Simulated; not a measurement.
**Sn_Ga (+1) in a 54-atom cell of GaN (F-43m)**

Aim: the structure, spin and electronic states of Sn_Ga in GaN (F-43m) with charge +1. The model is a cell of 54 host atoms with 1 Ga taken out and 1 Sn put in.

Method: plane-wave PAW DFT, r2SCAN; relaxation and single points of a defect supercell at fixed charge in a uniform background.

## Step 1: Starting point

The cell holds 54 atoms: 26 Ga, 27 N and 1 Sn. Cell: a = 9.542 Å, b = 9.542 Å, c = 9.542 Å, α = 60.0°, β = 60.0°, γ = 60.0°. It derives from GaN (space group F-43m). Nearest the centre at fractional (0.333, 0.667, 0.667): Sn35 at 0.00 Å, N30 at 1.95 Å, N18 at 1.95 Å, N34 at 1.95 Å, N36 at 1.95 Å, Ga33 at 3.18 Å, Ga51 at 3.18 Å, Ga29 at 3.18 Å. The cell carries charge +1.

Coordinates:

```xyz
54
Lattice="0.0000 6.7473 6.7473 6.7473 0.0000 6.7473 6.7473 6.7473 0.0000" Properties=species:S:1:pos:R:3 pbc="T T T"
Ga    0.0000    0.0000    0.0000
N     1.1245    1.1245    1.1245
Ga    2.2491    2.2491    0.0000
N     3.3736    3.3736    1.1245
Ga    4.4982    4.4982    0.0000
N     5.6227    5.6227    1.1245
Ga    2.2491    0.0000    2.2491
N     3.3736    1.1245    3.3736
Ga    4.4982    2.2491    2.2491
N     5.6227    3.3736    3.3736
Ga    6.7473    4.4982    2.2491
N     7.8718    5.6227    3.3736
Ga    4.4982    0.0000    4.4982
N     5.6227    1.1245    5.6227
Ga    6.7473    2.2491    4.4982
N     7.8718    3.3736    5.6227
Ga    8.9964    4.4982    4.4982
N    10.1209    5.6227    5.6227
Ga    0.0000    2.2491    2.2491
N     1.1245    3.3736    3.3736
Ga    2.2491    4.4982    2.2491
N     3.3736    5.6227    3.3736
Ga    4.4982    6.7473    2.2491
N     5.6227    7.8718    3.3736
Ga    2.2491    2.2491    4.4982
N     3.3736    3.3736    5.6227
Ga    4.4982    4.4982    4.4982
N     5.6227    5.6227    5.6227
Ga    6.7473    6.7473    4.4982
N     7.8718    7.8718    5.6227
Ga    4.4982    2.2491    6.7473
N     5.6227    3.3736    7.8718
Ga    6.7473    4.4982    6.7473
N     7.8718    5.6227    7.8718
Sn    8.9964    6.7473    6.7473
N    10.1209    7.8718    7.8718
Ga    0.0000    4.4982    4.4982
N     1.1245    5.6227    5.6227
Ga    2.2491    6.7473    4.4982
N     3.3736    7.8718    5.6227
Ga    4.4982    8.9964    4.4982
N     5.6227   10.1209    5.6227
Ga    2.2491    4.4982    6.7473
N     3.3736    5.6227    7.8718
Ga    4.4982    6.7473    6.7473
N     5.6227    7.8718    7.8718
Ga    6.7473    8.9964    6.7473
N     7.8718   10.1209    7.8718
Ga    4.4982    4.4982    8.9964
N     5.6227    5.6227   10.1209
Ga    6.7473    6.7473    8.9964
N     7.8718    7.8718   10.1209
Ga    8.9964    8.9964    8.9964
N    10.1209   10.1209   10.1209
```

The host's dielectric constants go in as inputs: 6.00 for the electrons alone, 10.56 with the ions, computed on the host (DFPT, PBEsol, on the r2SCAN cell), and a cell off the functional's own equilibrium shifts the ionic part.

The cell's shortest repeat is 9.5 Å.

## Step 2: Relaxing the atoms, r2SCAN

Each atom starts 0.05 Å or so off its site in a random direction: a symmetric start keeps its symmetry, and would miss off-centre moves and Jahn–Teller distortions. Forces are taken on a 2×2×2 shifted mesh. The cell holds 1 electron fewer than the neutral one, with a uniform background that keeps it neutral on the whole.

Contents of qp1.relax/input.yaml:

```yaml
crystal:
  lattice:
    - [0.0, 2.24909694, 2.24909694]
    - [2.24909694, 0.0, 2.24909694]
    - [2.24909694, 2.24909694, 0.0]
  atoms:
    - { symbol: Ga, position: [0.0, 0.0, 0.0] }
    - { symbol: "N", position: [0.25, 0.25, 0.25] }
  supercell: [3, 3, 3]
  defects: [{ substitution: { at: 34, symbol: Sn } }]
total_charge: 1
basis:
  ecutwfc: 500
  xc_grid: 2
hamiltonian:
  xc: r2scan
  pseudopotentials: { kind: paw, paw: { folder: soft_1 } }
kpoints:
  mp_grid: { grid: [2, 2, 2], shift: [0.5, 0.5, 0.5] }
scf:
  occupations: { method: fixed }
  max_iter: 60
output:
  forces: true
  charged_corrections: { epsilon: 6.0, static_epsilon: 10.56 }
relax:
  f_tol: 0.02
  max_steps: 80
  random_displacement: { amplitude: 0.05, seed: 4355 }
checkpoint:
  write: "../qp1.relax.run"
  compress: false
  write_wavefunctions: true
  write_every: 100000
```

Command:

```
> dft run input.yaml --threads 4 --pin off --max-ram 7536MiB --backend cpu --events-out ev --progress --plain --runs-dir out
```

Numbers of over 12 decimals in the logs are rounded to 6 here.

The program printed:

```text
[... repeated set-up lines and file paths are left out, and long positions are rounded to six places ...]
Engine: dft, aarch64-unknown-linux-gnu
Pseudopotentials: kind: paw
Pseudopotential: Ga, paw, valence charge 13, recommended cutoff 500 eV (meta_gga), soft_1/Ga.paw
Pseudopotential: N, paw, valence charge 5, recommended cutoff 500 eV (meta_gga), soft_1/N.paw
Pseudopotential: Sn, paw, valence charge 14, recommended cutoff 500 eV (meta_gga), soft_1/Sn.paw
Functional definition: r2SCAN
  parameter k0 = 0.174
  parameter k1 = 0.065
  parameter a1 = 4.9479
  exchange = r2scan_x(k0 = k0, k1 = k1, a1 = a1)
  correlation = r2scan_c
Crystal: 54 atoms, lattice volume = 614.353 Å³
Basis set: ecut = 500 eV, 15593 PW (Γ), exchange–correlation on 144×144×144 points (8 copies of the dense FFT grid, shifted against one another)
Bands: 297, of which v1, the nominal top of the filled ones, is band 243 counted from 1 (242 counted from 0)
Symmetry: 1 space group operations
k-points: 4 of 8 (time reversal used)
Non-local potential: Ga, projectors of the file, l = 0: 2, l = 1: 2, l = 2: 3, l = 3: 1
Non-local potential: N, projectors of the file, l = 0: 2, l = 1: 2, l = 2: 1
Non-local potential: Sn, projectors of the file, l = 0: 2, l = 1: 2, l = 2: 2, l = 3: 1
PAW form: soft (Blöchl's): semilocal exchange-correlation on the pseudo side does not see the compensation charge
PAW frozen core: Ga, regenerated for the run's functional (the file was generated under x = pbe(κ = 0.804, μ = 0.219515), c = pbe(β = 0.066725))
PAW frozen core: N, regenerated for the run's functional (the file was generated under x = pbe(κ = 0.804, μ = 0.219515), c = pbe(β = 0.066725))
PAW frozen core: Sn, regenerated for the run's functional (the file was generated under x = pbe(κ = 0.804, μ = 0.219515), c = pbe(β = 0.066725))
PAW one-centre angular grid: Ga, 590 points (default); XC on 160 Gauss nodes
PAW one-centre angular grid: N, 302 points (default); XC on 160 Gauss nodes
PAW one-centre angular grid: Sn, 590 points (default); XC on 160 Gauss nodes
Initial density: superposition of atomic densities (chi_scale 0.1, normalization cell, long waves kept (reshape's long-wave potential 0.04 eV rms))
Initial wavefunctions: pseudopotential atomic-orbital guess
Functional: x = r2scan, c = r2scan; τ floored in thin density (d = 2e-4 eV/Å³)
SCF iter   1: F=—  HF=-115033.842967 eV  |F-HF|=—  |Δ(HF+E_count)|=         —  Δρ=1.22e-1  dr2=7.29e1  dr2_τ=7.94e0  ethr=3.10e-3  ⟨swp⟩=5.0  Hψ=3330  notcnv=0  defer=203
preconditioner: auto → Resta (q_TF=auto, 2.624 Å⁻¹)  ε∞=4.3  [insulator: Δε(μ)=3.319 eV  Ē_g=18.128 eV  n_scr=168 (ndim 8)  ℏωp=33.0 eV  f_vac=0.000  ε∞_Penn≈4.3]
SCF iter   2: F=—  HF=-115017.356008 eV  |F-HF|=—  |Δ(HF+E_count)|=    1.65e1  Δρ=5.32e-2  dr2=1.01e1  dr2_τ=1.04e0  ethr=3.10e-3  ⟨swp⟩=3.0  Hψ=2280  notcnv=0  defer=205
SCF iter   3: F=—  HF=-115018.026439 eV  |F-HF|=—  |Δ(HF+E_count)|=   6.70e-1  Δρ=1.83e-2  dr2=1.63e0  dr2_τ=1.06e-1  ethr=2.07e-3  ⟨swp⟩=2.0  Hψ=1007  notcnv=0  defer=202
SCF iter   4: F=—  HF=-115017.927206 eV  |F-HF|=—  |Δ(HF+E_count)|=   9.92e-2  Δρ=4.17e-3  dr2=6.07e-2  dr2_τ=3.01e-3  ethr=3.36e-4  ⟨swp⟩=4.0  Hψ=1981  notcnv=0  defer=208
SCF iter   5: F=—  HF=-115017.968382 eV  |F-HF|=—  |Δ(HF+E_count)|=   4.12e-2  Δρ=1.35e-3  dr2=1.25e-2  dr2_τ=1.22e-3  ethr=1.25e-5  ⟨swp⟩=2.5  Hψ=2282  notcnv=0  defer=208
SCF iter   6: F=—  HF=-115017.964766 eV  |F-HF|=—  |Δ(HF+E_count)|=   3.62e-3  Δρ=3.69e-4  dr2=8.51e-4  dr2_τ=5.02e-5  ethr=2.56e-6  ⟨swp⟩=2.2  Hψ=1976  notcnv=0  defer=208
SCF iter   7: F=—  HF=-115017.964814 eV  |F-HF|=—  |Δ(HF+E_count)|=   4.78e-5  Δρ=1.04e-4  dr2=3.77e-5  dr2_τ=2.29e-6  ethr=1.75e-7  ⟨swp⟩=2.0  Hψ=2015  notcnv=0  defer=208
SCF iter   8: F=—  HF=-115017.964874 eV  |F-HF|=—  |Δ(HF+E_count)|=   5.99e-5  Δρ=5.51e-5  dr2=1.64e-5  dr2_τ=1.77e-6  ethr=2.06e-9  ⟨swp⟩=4.8  Hψ=4106  notcnv=0
SCF iter   9: F=-115017.964872 eV  HF=-115017.964873 eV  |F-HF|=8.40e-7  |Δ(HF+E_count)|=   8.75e-7  Δρ=1.85e-5  dr2=1.78e-6  dr2_τ=2.05e-7  ethr=2.06e-9  ⟨swp⟩=4.0  Hψ=4073  notcnv=0
SCF 1 converged in 9 iterations: F = -115017.964872 eV  dr2 = 1.78e-6
  greatest PAW one-centre occupation: 0.994 electrons in one spin orbital (limit 2), on the Ga atom at site 30 (counted from 0), in its partial waves of l = 2
relax step   1: F+E_penalty+E_count = -115017.96487193 eV  Δ(F+E_penalty+E_count) = +0.000e0 eV  max|allowed force component| = 2.288e0 eV/Å  Δτ_max = 0.0000 Å  (9 SCF iters, dr2 threshold 1.00e-5 eV, accepted)
[... the SCF cycles and remarks between the steps are left out from here to the last step ...]
relax step   2: F+E_penalty+E_count = -115019.61343368 eV  Δ(F+E_penalty+E_count) = -1.649e0 eV  max|allowed force component| = 8.679e-1 eV/Å  Δτ_max = 0.1089 Å  (7 SCF iters, dr2 threshold 1.00e-4 eV, accepted)
relax step   3: F+E_penalty+E_count = -115019.94806439 eV  Δ(F+E_penalty+E_count) = -3.346e-1 eV  max|allowed force component| = 1.322e-2 eV/Å  Δτ_max = 0.0410 Å  (6 SCF iters, dr2 threshold 4.71e-5 eV, accepted)
iter 1 solved again at ethr=1.24e-9 eV; its pass at ethr=3.10e-3 eV (dr2=6.05e-6 eV) is discarded
SCF iter   1: F=—  HF=-115019.948068 eV  |F-HF|=—  |Δ(HF+E_count)|=         —  Δρ=3.26e-5  dr2=6.05e-6  dr2_τ=4.99e-7  ethr=1.24e-9  ⟨swp⟩=1.0  Hψ=3004  notcnv=0  defer=208
SCF iter   2: F=—  HF=-115019.948068 eV  |F-HF|=—  |Δ(HF+E_count)|=   5.80e-7  Δρ=1.64e-5  dr2=1.62e-6  dr2_τ=7.97e-8  ethr=1.24e-9  ⟨swp⟩=2.0  Hψ=1935  notcnv=0  defer=208
SCF iter   3: F=—  HF=-115019.948068 eV  |F-HF|=—  |Δ(HF+E_count)|=   5.61e-7  Δρ=1.05e-5  dr2=6.69e-7  dr2_τ=1.10e-8  ethr=3.33e-10  ⟨swp⟩=3.0  Hψ=2069  notcnv=0  defer=208
SCF iter   4: F=-115019.948069 eV  HF=-115019.948069 eV  |F-HF|=7.16e-9  |Δ(HF+E_count)|=   4.03e-7  Δρ=2.00e-6  dr2=2.14e-8  dr2_τ=3.15e-9  ethr=2.06e-11  ⟨swp⟩=2.0  Hψ=4115  notcnv=0
SCF 4 converged in 4 iterations: F = -115019.948069 eV  dr2 = 2.14e-8
relax step   4: F+E_penalty+E_count = -115019.94806877 eV  Δ(F+E_penalty+E_count) = -4.387e-6 eV  max|allowed force component| = 1.319e-2 eV/Å  Δτ_max = 0.0000 Å  (4 SCF iters, accepted)
NSCF: frozen V_eff on 4 k-points
the band table was solved once a step of the walk had ended and its energy, with any forces and stress, was formed, with the checks that follow a solve (4784 applications of the Hamiltonian). They found nothing against the state; [...]
iter 1 solved again at ethr=4.42e-12 eV; its pass at ethr=3.10e-3 eV (dr2=2.15e-8 eV) is discarded
SCF iter   1: F=—  HF=-115019.948069 eV  |F-HF|=—  |Δ(HF+E_count)|=         —  Δρ=2.00e-6  dr2=2.14e-8  dr2_τ=3.15e-9  ethr=4.42e-12  ⟨swp⟩=1.0  Hψ=3304  notcnv=0
SCF iter   2: F=-115019.948069 eV  HF=-115019.948069 eV  |F-HF|=2.49e-9  |Δ(HF+E_count)|=  5.82e-10  Δρ=8.23e-7  dr2=3.92e-9  dr2_τ=3.85e-10  ethr=4.41e-12  ⟨swp⟩=3.0  Hψ=3120  notcnv=0
SCF 5 converged in 2 iterations: F = -115019.948069 eV  dr2 = 3.92e-9
NSCF: frozen V_eff on 4 k-points
the band table was solved once a step of the walk had ended and its energy, with any forces and stress, was formed, with the checks that follow a solve (3608 applications of the Hamiltonian). They found nothing against the state; [...]
SCF converged after 2 iterations
Free energy (F): -115019.948069 eV
Harris-Foulkes:  -115019.948069 eV  (|F-HF|=2.49e-9)
Internal energy: -115019.948069 eV  (E = F + TS)
E sigma→0 (E₀):  -115019.948069 eV
Fermi energy:    9.588042 eV
--- Per-component energies (eV) ---
  E_band       = -372.935739
  E_kinetic    = 6545.227629
  E_local      = -37627.809171  (includes V_loc(G=0)·N_el)
  E_nonlocal   = -1198.785613
  E_hartree    = 23807.040345
  E_xc         = -3179.032382
  E_vxc        = -3798.016239  (∫ρ·V_xc dr)
  E_paw        = -60205.081032  (= ΣΔE_a)
  E_vpaw       = -12115.392620  (= ΣTr[D̂ρ^β])
  E_aug_tail   = 0.000566  (compensation charges beyond the density's cutoff)
  E_vtau       = 207.759248  (kinetic-family band-sum trace: ∫τ·v_τ [+ j·A + Jᵃ·Aᵃ] dr)
  E_ewald      = -43144.465783
  E_core_change = -17.042627  (= ΣΔE_core)
  E_smearing   = -0.000000  (= −TS)
  E_closure    = 0.000000  (closes the sum)
  E_deformation_potential = 18.315397  (in the stress; not in F)
  Σ components = -115019.948069   (vs F -115019.948069, Δ=0.00e0)
--- Forces (eV/Å), atoms counted from 1 ---
  atom   1  Ga     0.00443607     0.00053778    -0.00146258
  atom   2  N     -0.00176995     0.00039267     0.00573359
  [... 14 atoms left out ...]
  atom  17  Ga    -0.00381542    -0.00737686    -0.01307317
  atom  18  N     -0.00690737     0.00147537     0.00407978
  [... 6 atoms left out ...]
  atom  25  Ga     0.00757214     0.00367852    -0.00960313
  [... 3 atoms left out ...]
  atom  29  Ga    -0.01258146    -0.00730708    -0.00940616
  atom  30  N      0.00342913    -0.00881941     0.00711198
  [... 2 atoms left out ...]
  atom  33  Ga    -0.00995960    -0.01205304    -0.00798223
  atom  34  N      0.00712621     0.00254946    -0.00361105
  atom  35  Sn     0.00247723    -0.00384156    -0.00070164
  atom  36  N     -0.00417371     0.00195042    -0.00359495
  [... 10 atoms left out ...]
  atom  47  Ga    -0.00569551     0.00700315     0.00040480
  [... 7 atoms left out ...]
  max |Σ_I F_I| component: 6.25e-3 eV/Å
--- Charged-cell corrections in eV (Makov–Payne, q = +1.000 e, ε = 10.560) ---
  F (periodic)     = -115019.948069  (uncorrected; the corrections below are reported, never added to it)
  E_corr1          = +0.231646  (monopole, q²α_M/2εL)
  F Makov-Payne    = -115019.716423  (F + E_corr1; no measured alignment; for a localised charge, not one spread in a band: unchecked)
  no potential alignment in this run, which stands beside a crystal: run the host's input off dft write-host-input, and read the two finished runs by dft place-levels (neither reads a slab, a wire or a sheet, whose cell leaves a vacuum)
--- Band table (eV) ---
  k-point 0: bands = ["-11.9756", "-11.9755", "-11.9754", "-11.7109", [... 289 left out ...] "18.8922", "19.0780", "19.2359", "20.1546"]
  k-point 1: bands = ["-11.9756", "-11.9755", "-11.9753", "-11.7109", [... 289 left out ...] "18.6640", "18.7624", "19.2934", "19.5198"]
  [... further k-points left out ...]
--- Relaxed structure (4 steps of the walk, 4 accepted, 0 SCFs on fresh bases) ---
  F+E_penalty+E_count = -115019.94806877 eV   max|allowed force component| = 1.319e-2 eV/Å
  atoms:
    - { symbol: Ga, position: [-0.000994, -0.000103, 0.000922] }
    - { symbol: N, position: [0.082805, 0.082810, 0.083835] }
    [... 14 atoms left out ...]
    - { symbol: Ga, position: [-0.004078, 0.665317, 0.666250] }
    - { symbol: N, position: [0.071076, 0.753374, 0.754402] }
    [... 6 atoms left out ...]
    - { symbol: Ga, position: [0.331928, 0.329200, 0.005859] }
    [... 3 atoms left out ...]
    - { symbol: Ga, position: [0.331855, 0.329258, 0.666363] }
    - { symbol: N, position: [0.420084, 0.404243, 0.754502] }
    [... 2 atoms left out ...]
    - { symbol: Ga, position: [0.331941, 0.665199, 0.330320] }
    - { symbol: N, position: [0.420119, 0.753261, 0.405413] }
    - { symbol: Sn, position: [0.332897, 0.666046, 0.667219] }
    - { symbol: N, position: [0.420066, 0.753410, 0.754496] }
    [... 10 atoms left out ...]
    - { symbol: Ga, position: [0.671490, 0.329233, 0.666264] }
    [... 7 atoms left out ...]
```

Wall time 3.9 min (4 threads of Arm Neoverse V2, shared host); peak memory 5.2 GiB.

Relaxation path:

```
step  energy less that of the first step (eV)  largest force component (eV/Å)
   1                                   0.0000                          2.2880
   2                                  -1.6486                          0.8679
   3                                  -1.9832                          0.0132
   4                                  -1.9832                          0.0132
```

The atoms that moved most (Å, from the sites as typed, ahead of the random displacement, the mean shift of all atoms taken out):

```
atom      dx      dy      dz  length
 N30  -0.053   0.054  -0.053   0.093
 N36   0.053   0.053   0.053   0.093
 N34  -0.054  -0.052   0.053   0.092
 N18   0.053  -0.053  -0.053   0.091
Ga53  -0.011   0.030   0.030   0.045
Ga51  -0.030   0.012   0.030   0.044
Ga47  -0.030   0.030   0.012   0.044
Ga31   0.030   0.030  -0.012   0.044
```

The largest force component ends at 0.0132 eV/Å, within the tolerance of 0.02 eV/Å. The energy fell by 1.98 eV, counted from the randomly displaced start.

Neighbours of Sn35 at the end:

```
atom  distance (Å)
 N30         2.040
 N34         2.040
 N36         2.040
 N18         2.040
Ga47         3.222
Ga13         3.223
Ga29         3.223
Ga25         3.223
Ga23         3.223
Ga21         3.223
Ga53         3.223
Ga31         3.223
Ga51         3.223
Ga33         3.223
Ga17         3.224
 Ga5         3.224
```

(Part 1 of 2 ends here.)

[Logs are printed without paths, hosts, clocks, repeated set-up lines and the standing remarks that a program may print on its own settings, such as how far it seeks lower states.]

[Hosts, paths, dates, database ids (printed as entryN), source tags and the programs' standing remarks are cut or masked in the printed files.]

[A defect's name tells the site on which it was built; relaxed atoms can leave that site.]

[For some hosts the program warned that the k-mesh of the response run may be too coarse for force constants and the static dielectric constant; such warnings are not shown here.]
